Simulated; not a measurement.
**1T-HgBr2 monolayer in a perpendicular field**

What dipole does a perpendicular field induce in the 1T-HgBr2 monolayer, and does the gap follow? A positive field points along +c.

Method: plane-wave DFT, PBE-D3(BJ), built-in PAW.

### Step 1. Starting point

The cell holds 3 atoms: 2 Br and 1 Hg. Its edges and angles: a = 3.444 Å, b = 3.444 Å, c = 36.844 Å, α = 90.0°, β = 90.0°, γ = 120.0°. Vacuum lies along c.

### Step 2. Relaxation

The starting cell is a guess, so the in-plane lattice and the atoms are relaxed first, with the slab cut off from its images along the normal.

Contents of input.yaml:

```yaml
crystal:
  lattice:
    - [3.443864, 0.0, 0.0]
    - [-1.721932, 2.9824737112, 0.0]
    - [0.0, 0.0, 36.8443343885]
  atoms:
    - { symbol: Br, position: [0.6666666667, 0.3333333333, 0.4600435937] }
    - { symbol: Hg, position: [0.0, 0.0, 0.5] }
    - { symbol: Br, position: [0.3333333333, 0.6666666667, 0.5399564063] }
  periodic: [true, true, false]
kpoints:
  mp_grid: { grid: [12, 12, 1] }
hamiltonian:
  xc: pbe
  dispersion: d3bj
scf:
  occupations: { method: fermi_dirac, width: 0.05 }
  convergence: { dr2_threshold: 1.0e-09 }
relax:
  f_tol: 0.004
  max_steps: 90
  cell: {}
output:
  write_potential: true
  write_density: true
  volumetric_format: npy
```

The run is started by

```
$ dft run input.yaml --threads 2 --pin off --max-ram 3072MiB --backend cpu --events-out ev --progress --plain --runs-dir out
```

Numbers of over 12 decimals in the logs are rounded to 6 here.

The program printed:

```text
Warning: relax.cell: scf.convergence.dr2_threshold = 1e-9 eV is looser than the 1.79044839342e-10 eV advised for a relaxation that steers and ends on the stress (1e-10 eV for each atom of the cell: 3, times the square of relax.cell.stress_2d_tol = 0.05 N/m over 12.9 Å (the atoms' height at the walk's start and 5 Å past either face), 3.863e-2 GPa, over a crystal's default 0.05). What an SCF threshold leaves in a stress goes as its square root, and in the free energy as the threshold itself, and one threshold admits the most on a small cell: [figures from the program's tests cut] Set scf.convergence.dr2_threshold to 1.79044839342e-10 eV or tighter. [rest of the remark cut]
Engine: dft, aarch64-unknown-linux-gnu
Pseudopotentials: kind: paw
Pseudopotential: Br, paw, valence charge 7, recommended cutoff 420 eV (normal), Br.paw
Pseudopotential: Hg, paw, valence charge 20, recommended cutoff 420 eV (normal), Hg.paw
Functional definition: PBE
  parameter kappa = 0.804
  parameter beta = 0.066725
  exchange = pbe_x(kappa = kappa, mu = beta*pi^2/3)
  correlation = pbe_c(beta = beta)
Crystal: 3 atoms, lattice volume = 378.437 Å³
Basis set: ecut = 420 eV, 7359 PW (Γ), exchange–correlation on 48×48×500 points (8 copies of the dense FFT grid, shifted against one another)
Bands: 21, of which v1, the nominal top of the filled ones, is band 17 counted from 1 (16 counted from 0)
Symmetry: 12 space group operations
Space group: P-3m1 (ITA 164), of the structure as read, at distance tolerance 7.2e-5 Å
k-points: 19 of 144
Non-local potential: Br, projectors of the file, l = 0: 2, l = 1: 2, l = 2: 2
Non-local potential: Hg, projectors of the file, l = 0: 3, l = 1: 2, l = 2: 2, l = 3: 1
PAW form: soft (Blöchl's): semilocal exchange-correlation on the pseudo side does not see the compensation charge
PAW one-centre angular grid: Br, 110 points (default); XC on 64 Gauss nodes
PAW one-centre angular grid: Hg, 590 points (default); XC on 64 Gauss nodes
Initial density: superposition of atomic densities (neutral atoms: chi_scale 0, normalization atom), corrected by the library's trained network
Initial wavefunctions: pseudopotential atomic-orbital guess
Functional: x = pbe(κ = 0.804, μ = 0.219515), c = pbe(β = 0.066725)
SCF iter   1: F=—  HF=-19378.606324 eV  |F-HF|=—  |Δ(HF+E_count)|=         —  Δρ=1.19e-3  dr2=1.27e-2  ethr=1.77e-3  ⟨swp⟩=20.3  Hψ=4576  notcnv=0
preconditioner: auto → Resta (q_TF=auto, 1.826 Å⁻¹)  ε∞=1.6  [insulator: Δε(μ)=2.350 eV  Ē_g=12.421 eV  σ=0.050 eV  W_gap=1.00  n_scr=20 (ndim 8)  ℏωp=9.7 eV  f_vac=0.811  D(μ)=0.00/eV (n_scr^D=0)  ε∞_Penn≈1.6  vacuum switching on, ρ_ref=1.1e-2 e/Å³]
SCF iter   2: F=—  HF=-19378.607551 eV  |F-HF|=—  |Δ(HF+E_count)|=   1.23e-3  Δρ=5.53e-4  dr2=1.90e-3  ethr=3.74e-5  ⟨swp⟩=3.9  Hψ=1283  notcnv=0
SCF iter   3: F=—  HF=-19378.607337 eV  |F-HF|=—  |Δ(HF+E_count)|=   2.14e-4  Δρ=2.58e-4  dr2=2.15e-4  ethr=5.60e-6  ⟨swp⟩=3.6  Hψ=872  notcnv=0
SCF iter   4: F=—  HF=-19378.607506 eV  |F-HF|=—  |Δ(HF+E_count)|=   1.69e-4  Δρ=4.81e-5  dr2=7.25e-6  ethr=6.33e-7  ⟨swp⟩=3.9  Hψ=1091  notcnv=0
SCF iter   5: F=—  HF=-19378.607550 eV  |F-HF|=—  |Δ(HF+E_count)|=   4.34e-5  Δρ=1.24e-5  dr2=7.35e-7  ethr=2.13e-8  ⟨swp⟩=3.6  Hψ=1029  notcnv=0
SCF iter   6: F=—  HF=-19378.607402 eV  |F-HF|=—  |Δ(HF+E_count)|=   1.47e-4  Δρ=1.95e-6  dr2=1.29e-8  ethr=2.16e-9  ⟨swp⟩=3.3  Hψ=907  notcnv=0
SCF iter   7: F=-19378.607402 eV  HF=-19378.607402 eV  |F-HF|=3.16e-9  |Δ(HF+E_count)|=   6.13e-8  Δρ=4.86e-7  dr2=6.69e-10  ethr=2.94e-12  ⟨swp⟩=15.1  Hψ=4046  notcnv=0
SCF 1 converged in 7 iterations: F = -19378.607402 eV  dr2 = 6.69e-10
  greatest PAW one-centre occupation: 1.000 electrons in one spin orbital (limit 2), on the Hg atom at site 1 (counted from 0), in its partial waves of l = 0
relax step   1: F+E_penalty+E_count = -19378.60740211 eV  Δ(F+E_penalty+E_count) = +0.000e0 eV  max|allowed force component| = 5.354e0 eV/Å  Δτ_max = 0.0000 Å  P = +28.890 N/m  Ω = 378.437 Å³  fix = [c, alpha, beta]  reactions: c +0.000 N/m  (7 SCF iters, accepted)
Crystal: 3 atoms, lattice volume = 389.611 Å³
Basis set: ecut = 420 eV, 7605 PW (Γ), exchange–correlation on 48×48×500 points (8 copies of the dense FFT grid, shifted against one another)
Initial density: handed on by an earlier stage of this run
Initial wavefunctions: those handed on with the density
iter 1 solved again at ethr=7.43e-5 eV; its pass at ethr=3.10e-3 eV (dr2=2.53e-2 eV) is discarded
SCF iter   1: F=—  HF=-19380.451710 eV  |F-HF|=—  |Δ(HF+E_count)|=         —  Δρ=2.44e-3  dr2=2.54e-2  ethr=7.43e-5  ⟨swp⟩=3.2  Hψ=3693  notcnv=0
preconditioner: auto → Resta (q_TF=auto, 1.817 Å⁻¹)  ε∞=1.7  [insulator: Δε(μ)=2.007 eV  Ē_g=11.697 eV  σ=0.050 eV  W_gap=1.00  n_scr=20 (ndim 8)  ℏωp=9.6 eV  f_vac=0.802  D(μ)=0.00/eV (n_scr^D=0)  ε∞_Penn≈1.7  vacuum switching on, ρ_ref=9.9e-3 e/Å³]
SCF iter   2: F=—  HF=-19380.445052 eV  |F-HF|=—  |Δ(HF+E_count)|=   6.66e-3  Δρ=1.06e-3  dr2=3.72e-3  ethr=7.43e-5  ⟨swp⟩=2.5  Hψ=704  notcnv=0
SCF iter   3: F=—  HF=-19380.444665 eV  |F-HF|=—  |Δ(HF+E_count)|=   3.87e-4  Δρ=4.04e-4  dr2=9.55e-4  ethr=1.09e-5  ⟨swp⟩=3.1  Hψ=761  notcnv=0
SCF iter   4: F=—  HF=-19380.444589 eV  |F-HF|=—  |Δ(HF+E_count)|=   7.57e-5  Δρ=1.20e-4  dr2=6.79e-5  ethr=2.81e-6  ⟨swp⟩=3.4  Hψ=745  notcnv=0
SCF iter   5: F=—  HF=-19380.444598 eV  |F-HF|=—  |Δ(HF+E_count)|=   9.28e-6  Δρ=3.79e-5  dr2=4.13e-6  ethr=2.00e-7  ⟨swp⟩=3.3  Hψ=871  notcnv=0
SCF iter   6: F=—  HF=-19380.444594 eV  |F-HF|=—  |Δ(HF+E_count)|=   4.67e-6  Δρ=7.20e-6  dr2=1.41e-7  ethr=1.22e-8  ⟨swp⟩=3.1  Hψ=875  notcnv=0
SCF iter   7: F=—  HF=-19380.444453 eV  |F-HF|=—  |Δ(HF+E_count)|=   1.41e-4  Δρ=1.64e-6  dr2=6.05e-9  ethr=4.15e-10  ⟨swp⟩=3.5  Hψ=980  notcnv=0
SCF iter   8: F=-19380.444453 eV  HF=-19380.444453 eV  |F-HF|=2.66e-10  |Δ(HF+E_count)|=   1.13e-8  Δρ=1.86e-7  dr2=8.43e-11  ethr=2.94e-12  ⟨swp⟩=13.0  Hψ=3570  notcnv=0
SCF 2 converged in 8 iterations: F = -19380.444453 eV  dr2 = 8.43e-11
relax step   2: F+E_penalty+E_count = -19380.44445303 eV  Δ(F+E_penalty+E_count) = -1.837e0 eV  max|allowed force component| = 2.203e0 eV/Å  Δτ_max = 0.1951 Å  P = +15.345 N/m  Ω = 389.611 Å³  energy of the carried Pulay correction = -5.443e-4 eV  fix = [c, alpha, beta]  reactions: c +0.000 N/m  (8 SCF iters, accepted)
Crystal: 3 atoms, lattice volume = 427.928 Å³
Basis set: ecut = 420 eV, 8331 PW (Γ), exchange–correlation on 48×48×500 points (8 copies of the dense FFT grid, shifted against one another)
iter 1 solved again at ethr=3.03e-5 eV; its pass at ethr=3.10e-3 eV (dr2=1.03e-2 eV) is discarded
[...]
relax step   5: F+E_penalty+E_count = -19381.66211069 eV  Δ(F+E_penalty+E_count) = -7.929e-2 eV  max|allowed force component| = 2.218e-2 eV/Å  Δτ_max = 0.0424 Å  P = +0.313 N/m  Ω = 503.306 Å³  energy of the carried Pulay correction = -5.303e-3 eV  fix = [c, alpha, beta]  reactions: c +0.000 N/m  (8 SCF iters, accepted)
relax step   6: F+E_penalty+E_count = -19381.66307111 eV  Δ(F+E_penalty+E_count) = -9.604e-4 eV  max|allowed force component| = 1.512e-3 eV/Å  Δτ_max = 0.0065 Å  P = -0.004 N/m  Ω = 508.252 Å³  energy of the carried Pulay correction = -5.483e-3 eV  fix = [c, alpha, beta]  reactions: c -0.000 N/m  (6 SCF iters, accepted)
relax step   7: F+E_penalty+E_count = -19381.69257836 eV  Δ(F+E_penalty+E_count) = -2.951e-2 eV  max|allowed force component| = 6.080e-4 eV/Å  Δτ_max = 0.0000 Å  P = +0.595 N/m  Ω = 508.252 Å³  fix = [c, alpha, beta]  reactions: c +0.000 N/m  stress off target by 5.95e-1 N/m on what of the cell is left free  SCF on the basis re-selected at this cell (its energy is not comparable with the rows above)  (7 SCF iters)
relax step   8: F+E_penalty+E_count = -19381.69968278 eV  Δ(F+E_penalty+E_count) = -7.104e-3 eV  max|allowed force component| = 1.826e-2 eV/Å  Δτ_max = 0.0188 Å  P = +0.177 N/m  Ω = 519.114 Å³  energy of the carried Pulay correction = -2.727e-4 eV  fix = [c, alpha, beta]  reactions: c +0.000 N/m  (7 SCF iters, accepted)
relax step   9: F+E_penalty+E_count = -19381.70046227 eV  Δ(F+E_penalty+E_count) = -7.795e-4 eV  max|allowed force component| = 4.504e-2 eV/Å  Δτ_max = 0.0261 Å  P = +0.123 N/m  Ω = 525.592 Å³  energy of the carried Pulay correction = -4.340e-4 eV  fix = [c, alpha, beta]  reactions: c +0.000 N/m  (6 SCF iters, accepted)
relax step  10: F+E_penalty+E_count = -19381.70085333 eV  Δ(F+E_penalty+E_count) = -3.911e-4 eV  max|allowed force component| = 1.173e-3 eV/Å  Δτ_max = 0.0077 Å  P = -0.014 N/m  Ω = 526.409 Å³  energy of the carried Pulay correction = -4.543e-4 eV  fix = [c, alpha, beta]  reactions: c -0.000 N/m  (6 SCF iters, accepted)
Basis set: ecut = 420 eV, 10239 PW (Γ), exchange–correlation on 60×60×500 points (8 copies of the dense FFT grid, shifted against one another)
iter 1 solved again at ethr=7.61e-7 eV; its pass at ethr=3.10e-3 eV (dr2=2.59e-4 eV) is discarded
SCF iter   1: F=—  HF=-19381.698475 eV  |F-HF|=—  |Δ(HF+E_count)|=         —  Δρ=8.20e-5  dr2=1.16e-6  ethr=7.61e-7  ⟨swp⟩=5.3  Hψ=5386  notcnv=0
preconditioner: auto → Resta (q_TF=auto, 1.728 Å⁻¹)  ε∞=1.6  [insulator: Δε(μ)=2.103 eV  Ē_g=10.760 eV  σ=0.050 eV  W_gap=1.00  n_scr=20 (ndim 8)  ℏωp=8.3 eV  f_vac=0.809  D(μ)=0.00/eV (n_scr^D=0)  ε∞_Penn≈1.6  vacuum switching on, ρ_ref=8.4e-3 e/Å³]
SCF iter   2: F=—  HF=-19381.700276 eV  |F-HF|=—  |Δ(HF+E_count)|=   1.80e-3  Δρ=4.09e-5  dr2=2.74e-7  ethr=3.41e-9  ⟨swp⟩=3.7  Hψ=1089  notcnv=0
SCF iter   3: F=—  HF=-19381.701223 eV  |F-HF|=—  |Δ(HF+E_count)|=   9.47e-4  Δρ=5.33e-6  dr2=5.47e-8  ethr=8.06e-10  ⟨swp⟩=3.2  Hψ=804  notcnv=0
SCF iter   4: F=—  HF=-19381.701263 eV  |F-HF|=—  |Δ(HF+E_count)|=   3.97e-5  Δρ=8.67e-7  dr2=1.22e-9  ethr=1.61e-10  ⟨swp⟩=3.3  Hψ=847  notcnv=0
iter 5 met the thresholds in force, and the SCF goes on: an eigenvalue changes by 1.09 meV, over its tolerance of 1.08 meV (output.eigenvalues, Limitations)
SCF iter   5: F=-19381.701266 eV  HF=-19381.701266 eV  |F-HF|=4.33e-7  |Δ(HF+E_count)|=   2.87e-6  Δρ=2.46e-7  dr2=1.98e-10  ethr=2.94e-12  ⟨swp⟩=20.7  Hψ=3799  notcnv=0
SCF iter   6: F=-19381.701266 eV  HF=-19381.701266 eV  |F-HF|=1.61e-8  |Δ(HF+E_count)|=   4.17e-7  Δρ=3.77e-8  dr2=8.42e-12  ethr=1.00e-12  ⟨swp⟩=8.8  Hψ=2718  notcnv=0
SCF 11 converged in 6 iterations: F = -19381.701266 eV  dr2 = 8.42e-12
relax step  11: F+E_penalty+E_count = -19381.70126613 eV  Δ(F+E_penalty+E_count) = -4.128e-4 eV  max|allowed force component| = 1.211e-3 eV/Å  Δτ_max = 0.0000 Å  P = -0.018 N/m  Ω = 526.409 Å³  fix = [c, alpha, beta]  reactions: c -0.000 N/m  stress off target by 1.77e-2 N/m on what of the cell is left free  SCF on the basis re-selected at this cell (its energy is not comparable with the rows above)  (6 SCF iters)
basis re-selected at this cell: Δ(F+E_penalty+E_count) = -4.128e-4 eV, ΔP = -0.004 N/m vs the last step (what re-selecting the basis moved, of the pressure what is left beyond the Pulay correction that the steps carried, after the strain that the cell walked since its last selection, with what the two solves' SCF thresholds leave and, on support functions, any second-order correction that the steps lacked; it is no measure of the basis error at this ecutwfc). The dense FFT grid was sized anew with the basis: this SCF ran on 30×30×250 points, the steps before it on 27×27×250, so part of this shift can come from that change (see relax.cell in the input reference). [rest of the remark cut]
WARN: The output density's exchange-correlation potential varies sharply where the density is thin. Do not read a vacuum level from v_tot or v_xc, or from such a field of the output density. On a cell that repeats whose density bears no net charge and no dipole along the vacuum's axis use v_es (v_loc + v_h of the components); under efield.dipole_correction with no amplitude use v_es + v_field, which holds any externa [...]
SCF converged after 6 iterations
an eigenvalue changed by more than its tolerance at an iteration that met the thresholds in force, so the SCF went on 1 time: the last check found none over its tolerance
Free energy (F): -19381.701266 eV
Harris-Foulkes:  -19381.701266 eV  (|F-HF|=1.61e-8)
Internal energy: -19381.701266 eV  (E = F + TS)
E sigma→0 (E₀):  -19381.701266 eV
Fermi energy:    -5.816753 eV
--- Per-component energies (eV) ---
  E_band       = -956.886404
  E_kinetic    = 867.049018
  E_local      = -61430.709085  (includes V_loc(G=0)·N_el)
  E_nonlocal   = 215.406996
  E_hartree    = 30160.566433
  E_xc         = -746.380645
  E_vxc        = -465.521060  (∫ρ·V_xc dr)
  E_paw        = -14438.334475  (= ΣΔE_a)
  E_vpaw       = -464.245971  (= ΣTr[D̂ρ^β])
  E_aug_tail   = 0.000991  (compensation charges beyond the density's cutoff)
  E_ewald      = 25991.308919
  E_disp       = -0.609419  (pairwise vdW)
  E_smearing   = -0.000000  (= −TS)
  E_closure    = -0.000000  (closes the sum)
  Σ components = -19381.701266   (vs F -19381.701266, Δ=0.00e0)
--- Forces (eV/Å), atoms counted from 1 ---
  atom   1  Br     0.00000000    -0.00000000     0.00121052
  atom   2  Hg    -0.00000000    -0.00000000     0.00000000
  atom   3  Br    -0.00000000     0.00000000    -0.00121052
  max |Σ_I F_I| component: 3.70e-17 eV/Å
--- 2D stress c σ (N/m, compression-positive) ---
       -0.017749       0.000000       0.000000
        0.000000      -0.017749       0.000000
        0.000000       0.000000      -0.000000
  P = ½ c Tr σ = -0.0177 N/m
--- Band table (eV; the first three rows and the last of 19) ---
  k-point 0: bands = [... 13 lower, -7.6681, -7.6681, -6.9227, -6.9227, -4.8193, -1.8565 (-1.8565°), -0.3226, -0.3124]
  k-point 1: bands = [... 13 lower, -7.8361, -7.7098, -7.1074, -6.9459, -4.6469, -1.5947 (-1.5947°), -0.3297, -0.2474]
  k-point 2: bands = [... 13 lower, -7.9081, -7.8370, -7.4719, -6.9930, -4.3302, -1.0886 (-1.0886°), -0.3813, -0.0245]
  k-point 18: bands = [... 13 lower, -9.0637, -8.9471, -7.3718, -7.3718, -4.0997, 0.1683, 0.1683, 1.7202]
  ° read free of the cell's end (the report's vacuum.weakly_bound_levels)
--- Relaxed structure (9 steps of the walk, 9 accepted, 2 SCFs on fresh bases) ---
  F+E_penalty+E_count = -19381.70126613 eV   max|allowed force component| = 1.211e-3 eV/Å   (the final SCF, on the basis selected at the relaxed cell)
  cell:  # Å, volume = 526.4087 Å³
    - [4.061728, 0.0, 0]
    - [-2.030864, 3.517560, 0]
    - [0, 0, 36.8443343885]
  atoms:
    - { symbol: Br, position: [0.666667, 0.333333, 0.456320] }
    - { symbol: Hg, position: [0, 0, 0.500000] }
    - { symbol: Br, position: [0.333333, 0.666667, 0.543680] }
```

Elapsed: 45 s, on 2 threads of Arm Neoverse V2, shared host; peak memory 0.74 GiB; 89 s of CPU time.

Relaxation path:

```csv
step,energy less that of the first step (eV),largest force component (eV/Å),volume (Å³)
1,0.0000,5.3538,378.44
2,-1.8371,2.2030,389.61
3,-2.6642,0.8124,427.93
4,-2.9754,0.2265,468.00
5,-3.0547,0.0222,503.31
6,-3.0557,0.0015,508.25
7*,-3.0852,0.0006,508.25
8,-3.0923,0.0183,519.11
9,-3.0931,0.0450,525.59
10,-3.0935,0.0012,526.41
11*,-3.0939,0.0012,526.41
```

Relaxation steps marked * repeat the geometry before them on a plane-wave basis chosen anew for their cell, so energy and pressure can jump there.

Forces are held to the 12 operations that the run works with; a distortion that breaks them can't arise in this run.

```csv
cell as run,before,after,change
a (Å),3.444,4.062,+17.9 %
b (Å),3.444,4.062,+17.9 %
```

The atoms that moved most (Å, along periodic axes as changes of fractional coordinates times the final cell, across vacuum about the mean position):

```csv
atom,dx,dy,dz,length
Br1,0.000,0.000,-0.137,0.137
Br3,0.000,0.000,0.137,0.137
```

Final coordinates:

```cif
data_structure
_symmetry_space_group_name_H-M 'P 1'
_symmetry_Int_Tables_number 1
_cell_length_a 4.0617
_cell_length_b 4.0617
_cell_length_c 36.8443
_cell_angle_alpha 90.000
_cell_angle_beta 90.000
_cell_angle_gamma 120.000
_cell_volume 526.41
loop_
_atom_site_label
_atom_site_type_symbol
_atom_site_fract_x
_atom_site_fract_y
_atom_site_fract_z
_atom_site_occupancy
Br1 Br 0.66667 0.33333 0.45632 1
Hg2 Hg 0.00000 0.00000 0.50000 1
Br3 Br 0.33333 0.66667 0.54368 1
```

This step gave:

```yaml
gap_on_the_k_mesh: 2.103 eV
```

The lattice constant a goes from 3.444 to 4.062 Å.

(Continued in part 2 of 2.)

[Logs are printed without paths, hosts, clocks, repeated set-up lines and the standing remarks that a program may print on its own settings, such as how far it seeks lower states.]

[Hosts, paths, dates, database ids (printed as entryN), source tags and the programs' standing remarks are cut or masked in the printed files.]

[Maps of the electrostatic potential energy from the program leave out the sawtooth potential of an applied field or a dipole correction, so their vacuum need not be flat; planar profiles and work functions include it.]
